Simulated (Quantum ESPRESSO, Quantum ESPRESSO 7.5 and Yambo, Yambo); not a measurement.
# Quasiparticle gap of WS2 (multilayer of trigonal-prismatic sheets) in Yambo

Wanted: ground state, empty states, screening and self-energy for WS2 (multilayer of trigonal-prismatic sheets).

Program: Quantum ESPRESSO 7.5 and Yambo 5.3.0. Level of theory: PBE and many-body steps on it, plane waves. Results are calculated unless marked as measured.

Report form: the programs' logs are mostly left out.

### Step 1. Set-up

The cell holds 6 atoms: 2 W and 4 S. Its edges and angles: a = 3.159 Å, b = 3.159 Å, c = 27.000 Å, α = 90.0°, β = 90.0°, γ = 120.0°. Vacuum lies along c.

Coordinates:

```cif
data_structure
_symmetry_space_group_name_H-M 'P 1'
_symmetry_Int_Tables_number 1
_cell_length_a 3.1588
_cell_length_b 3.1588
_cell_length_c 27.0000
_cell_angle_alpha 90.000
_cell_angle_beta 90.000
_cell_angle_gamma 120.000
_cell_volume 233.31
loop_
_atom_site_label
_atom_site_type_symbol
_atom_site_fract_x
_atom_site_fract_y
_atom_site_fract_z
_atom_site_occupancy
W1 W 0.33333 0.66667 0.38634 1
S2 S 0.66667 0.33333 0.44465 1
S3 S 0.66667 0.33333 0.32798 1
W4 W 0.66667 0.33333 0.61366 1
S5 S 0.33333 0.66667 0.67202 1
S6 S 0.33333 0.66667 0.55535 1
```

The structure was relaxed with PBE-D3(BJ). The runs that relaxed it are not among those shown. Spin-orbit coupling is left out unless a step names it.

### Step 2. Ground state

This step: Quantum ESPRESSO 7.5; DFT, PBE, plane waves, norm-conserving pseudopotentials.

The ground-state density comes first.

Contents of pw.in:

```
&control
  calculation = 'scf'
  prefix = 'x'
  outdir = 'o'
  pseudo_dir = 'pseudo'
/
&system
  ibrav = 0
  nat = 6
  ntyp = 2
  ecutwfc = 62.0
  nbnd = 33
  force_symmorphic = .true.
/
&electrons
  conv_thr = 1e-10
  electron_maxstep = 80
  mixing_beta = 0.5
/
ATOMIC_SPECIES
  W 183.84 W.upf
  S 32.06 S.upf
CELL_PARAMETERS angstrom
  3.1588110141 -0.0000000000 0.0000000000
  -1.5794055070 2.7356105839 0.0000000000
  0.0000000000 0.0000000000 27.0000000000
ATOMIC_POSITIONS crystal
  W 0.3333333333 0.6666666667 0.3863408699
  S 0.6666666667 0.3333333333 0.4446478369
  S 0.6666666667 0.3333333333 0.3279764369
  W 0.6666666667 0.3333333333 0.6136591301
  S 0.3333333333 0.6666666667 0.6720235631
  S 0.3333333333 0.6666666667 0.5553521631
K_POINTS automatic
  12 12 1 0 0 0
```

Started as:

```bash
$ OMP_NUM_THREADS=1 mpirun -n 8 pw.x -nk 8 -in pw.in > pw.out
```

Elapsed: 39 s, on 8 MPI ranks of Arm Neoverse V1, shared host; peak memory 1.2 GiB; 5.1 min of CPU time.

This step gave:

```yaml
total_energy: -5334.3050 eV
gap: 1.396 eV
k_of_the_valence_top: 0, 0, 0
k_of_the_conduction_bottom: 0.1667, 0.1667, 0
least_direct_gap: 1.874 eV
```

The gap is indirect, with the least direct gap 0.48 eV higher.

### Step 3. Bands along the symmetry lines

Levels along a band path, at the cheap level, show where the edges lie and whether the meshes to come will hold them.

Contents of pw.in:

```
&control
  calculation = 'bands'
  prefix = 'x'
  outdir = 'o'
  pseudo_dir = 'pseudo'
/
&system
  ibrav = 0
  nat = 6
  ntyp = 2
  ecutwfc = 62.0
  nbnd = 32
  force_symmorphic = .true.
/
&electrons
  conv_thr = 1e-9
  electron_maxstep = 80
  diago_full_acc = .true.
  diago_thr_init = 5e-6
/
ATOMIC_SPECIES
  W 183.84 W.upf
  S 32.06 S.upf
CELL_PARAMETERS angstrom
  3.1588110141 -0.0000000000 0.0000000000
  -1.5794055070 2.7356105839 0.0000000000
  0.0000000000 0.0000000000 27.0000000000
ATOMIC_POSITIONS crystal
  W 0.3333333333 0.6666666667 0.3863408699
  S 0.6666666667 0.3333333333 0.4446478369
  S 0.6666666667 0.3333333333 0.3279764369
  W 0.6666666667 0.3333333333 0.6136591301
  S 0.3333333333 0.6666666667 0.6720235631
  S 0.3333333333 0.6666666667 0.5553521631
K_POINTS crystal
  25
  0.00000000 0.00000000 0.00000000 1
  0.06250000 0.00000000 0.00000000 1
  0.12500000 0.00000000 0.00000000 1
  0.18750000 0.00000000 0.00000000 1
  0.25000000 0.00000000 0.00000000 1
  0.31250000 0.00000000 0.00000000 1
  0.37500000 0.00000000 0.00000000 1
  0.43750000 0.00000000 0.00000000 1
  0.50000000 0.00000000 0.00000000 1
  0.47916667 0.04166667 0.00000000 1
  0.45833333 0.08333333 0.00000000 1
  0.43750000 0.12500000 0.00000000 1
  0.41666666 0.16666666 0.00000000 1
  0.39583333 0.20833333 0.00000000 1
  0.37500000 0.25000000 0.00000000 1
  0.35416666 0.29166666 0.00000000 1
  0.33333333 0.33333333 0.00000000 1
  0.29166666 0.29166666 0.00000000 1
  0.25000000 0.25000000 0.00000000 1
  0.20833333 0.20833333 0.00000000 1
  0.16666666 0.16666666 0.00000000 1
  0.12500000 0.12500000 0.00000000 1
  0.08333333 0.08333333 0.00000000 1
  0.04166667 0.04166667 0.00000000 1
  0.00000000 0.00000000 0.00000000 1
```

Elapsed: 14 s, on 8 MPI ranks; peak memory 1 GiB.

Numbers from this step:

- gap: 1.396 eV
- k of the valence top: 0, 0, 0
- k of the conduction bottom: 0.1667, 0.1667, 0
- least direct gap: 1.874 eV

The gap is 1.396 eV, as in the run before at this level.

Electronic bands along the path, in eV, zero at the top of the highest filled band:

```
  point  band 23  band 24  band 25  band 26  band 27  band 28  band 29  band 30
      Γ    -1.95    -1.95    -0.71     0.00     2.53     2.53     2.54     2.54
halfway    -2.26    -1.89    -1.33    -1.25     1.74     2.12     2.17     2.24
      M    -1.67    -1.57    -1.40    -1.31     2.55     2.58     2.91     3.06
halfway    -2.71    -2.49    -0.90    -0.77     2.21     2.26     3.05     3.24
      K    -2.80    -2.80    -0.45    -0.34     1.53     1.53     2.56     3.19
halfway    -1.84    -1.72    -1.28    -1.26     1.40     1.83     2.36     2.54
      Γ    -1.95    -1.95    -0.71     0.00     2.53     2.53     2.54     2.54
```

### Step 4. Empty states on the mesh, 9×9×1 mesh, 135 bands

The sums over transitions need many empty states on a uniform mesh; this step solves for them.

Contents of pw.in:

```
&control
  calculation = 'nscf'
  prefix = 'x'
  outdir = 'o'
  pseudo_dir = 'pseudo'
/
&system
  ibrav = 0
  nat = 6
  ntyp = 2
  ecutwfc = 62.0
  nbnd = 135
  force_symmorphic = .true.
/
&electrons
  conv_thr = 1e-9
  electron_maxstep = 80
  diago_full_acc = .true.
  diago_thr_init = 5e-6
/
ATOMIC_SPECIES
  W 183.84 W.upf
  S 32.06 S.upf
CELL_PARAMETERS angstrom
  3.1588110141 -0.0000000000 0.0000000000
  -1.5794055070 2.7356105839 0.0000000000
  0.0000000000 0.0000000000 27.0000000000
ATOMIC_POSITIONS crystal
  W 0.3333333333 0.6666666667 0.3863408699
  S 0.6666666667 0.3333333333 0.4446478369
  S 0.6666666667 0.3333333333 0.3279764369
  W 0.6666666667 0.3333333333 0.6136591301
  S 0.3333333333 0.6666666667 0.6720235631
  S 0.3333333333 0.6666666667 0.5553521631
K_POINTS automatic
  9 9 1 0 0 0
```

Started as:

```bash
$ OMP_NUM_THREADS=1 mpirun -n 8 pw.x -nk 4 -in pw.in > pw.out
```

Wall time 41 s (8 MPI ranks); peak memory 1.1 GiB.

This step gave:

```
gap                                                           : 1.492 eV
k of the valence top                                          : 0, 0, 0
k of the conduction bottom                                    : 0.1111, 0.2222, 0
least direct gap                                              : 1.874 eV
k points computed                                             : 12
lowest point of the top converged band, above the valence top : 30.84 eV
```

On this mesh the gap is 1.492 eV. The earlier step found 1.396 eV, so this mesh misses an edge.

### Step 5. Conversion and set-up

This step: Yambo 5.3.0; conversion and set-up on PBE, plane waves, norm-conserving pseudopotentials.

The states are converted to the many-body program's format and the q mesh is built.

Started as:

```bash
$ (cd o/x.save; p2y > p2y.log; mv SAVE ../..); yambo > setup.log
```

### Step 6. Screening and self-energy, 9×9×1 mesh, 135 bands, screening to 108.8 eV

G0W0 replaces the xc potential by the self-energy, built once from these orbitals. Only a window of levels is corrected, while the sums run over the empty bands that the input names.

This step: G0W0 on PBE, plane waves, norm-conserving pseudopotentials.

Contents of gw1.in:

```
HF_and_locXC
gw0
dyson
ppa
em1d
rim_cut
rim_w
RandQpts= 3000000
RandGvec= 100 RL
CUTGeo= "slab z"
RandGvecW= 9 RL
EXXRLvcs= 62 Ry
VXCRLvcs= 248 Ry
Chimod= "HARTREE"
% BndsRnXp
 1 | 135 |
%
NGsBlkXp= 8 Ry
% LongDrXp
 1 | 1 | 0 |
%
% GbndRnge
 1 | 135 |
%
DysSolver= "n"
ExtendOut
PPAPntXp= 27.21138 eV
% QPkrange
 1 | 1 | 25 | 28 |
 7 | 7 | 25 | 28 |
 12 | 12 | 25 | 28 |
%
```

Started as:

```bash
$ OMP_NUM_THREADS=2 mpirun -n 4 yambo -F gw1.in -J gw1 -C gw1 > gw1.log
```

This step gave:

- G0W0 gap on the points computed: 2.136 eV
- starting gap on the mesh: 1.492 eV
- k of the valence top: 0, 0, 0
- k of the conduction bottom: 0.1111, 0.2222, 0
- least direct G0W0 gap on the computed points: 2.705 eV
- Z at the valence top: 0.7675
- Z at the conduction bottom: 0.7718

The gap on the mesh goes from 1.49 eV to 2.14 eV, a correction of +0.64 eV. The start differs from the 1.40 eV found before because the two sample other k points.

Limits: finite bands, cutoff and mesh; no spin-orbit coupling. v1 is the top filled band, c1 the lowest empty one. Levels before and after the correction, in eV, zero at the valence-band top of each column:

```
           conduction bottom  valence top
Kohn-Sham               1.49         0.00
     G0W0               2.14         0.00
```

```
                        level  energy (eV)
Kohn-Sham                Γ v2       -0.707
Kohn-Sham                Γ v1        0.000
Kohn-Sham             Γ c1-c2        2.528
Kohn-Sham  (0.111 0.222 0) v2       -1.341
Kohn-Sham  (0.111 0.222 0) v1       -1.302
Kohn-Sham  (0.111 0.222 0) c1        1.492
Kohn-Sham  (0.111 0.222 0) c2        1.902
     G0W0                Γ v2       -0.800
     G0W0                Γ v1        0.000
     G0W0             Γ c1-c2        3.266
     G0W0  (0.111 0.222 0) v2       -1.384
     G0W0  (0.111 0.222 0) v1       -1.325
     G0W0  (0.111 0.222 0) c1        2.136
     G0W0  (0.111 0.222 0) c2        2.632
```

### Step 7. Where the time went

Times are wall times on the hardware named with each run, good to a factor of about two.

```
                          step    time  memory (GiB)
                  ground state    39 s           1.2
bands along the symmetry lines    14 s           1.0
      empty states on the mesh    41 s           1.1
```

### Step 8. Summary of results

- PBE gap: 1.40 eV, indirect
- G0W0 gap on the mesh: 2.14 eV
- G0W0 gap over the zone (rigid shift): 2.04 eV
- GW settings: 9×9×1 mesh, 135 bands, screening to 108.8 eV, Godby-Needs plasmon pole
- known limits: not at the basis limit; no spin-orbit coupling

**Reading.** G0W0 moves the gap on the mesh from 1.49 eV to 2.14 eV (+0.64 eV), with Z of 0.77 and 0.77 at the edges. The mesh misses the band edges by 0.10 eV in all; a rigid shift gives 2.04 eV for the zone. Only 3 of the mesh's irreducible points were corrected, so a valley elsewhere could overtake. The dearest step here is «screening and self-energy». Bands and cutoff are finite, so the gap is not at the basis limit. The miss can reach some tenths of an eV and take either sign; the mesh is an error of its own. In the G0W0 run levels were corrected at 3 k points alone, so a gap called «on the mesh» is the least over those, and an edge elsewhere would be missed. A denser mesh or path gives a starting gap of 1.40 eV: the GW mesh misses a band edge, so its gaps are not the fundamental one. The many-body steps are scalar-relativistic: spin-orbit coupling is not in them.

[Paths, hosts, dates, memory and timing lines, banners, echoed tables and standing remarks are left out of the program output.]

[Logs are printed without paths, hosts, clocks, repeated set-up lines and the standing remarks that a program may print on its own settings, such as how far it seeks lower states.]

[Runs of the session that timed out or met a known fault of the program may be left out.]

[Hosts, paths, dates, database ids (printed as entryN), source tags and the programs' standing remarks are cut or masked in the printed files.]
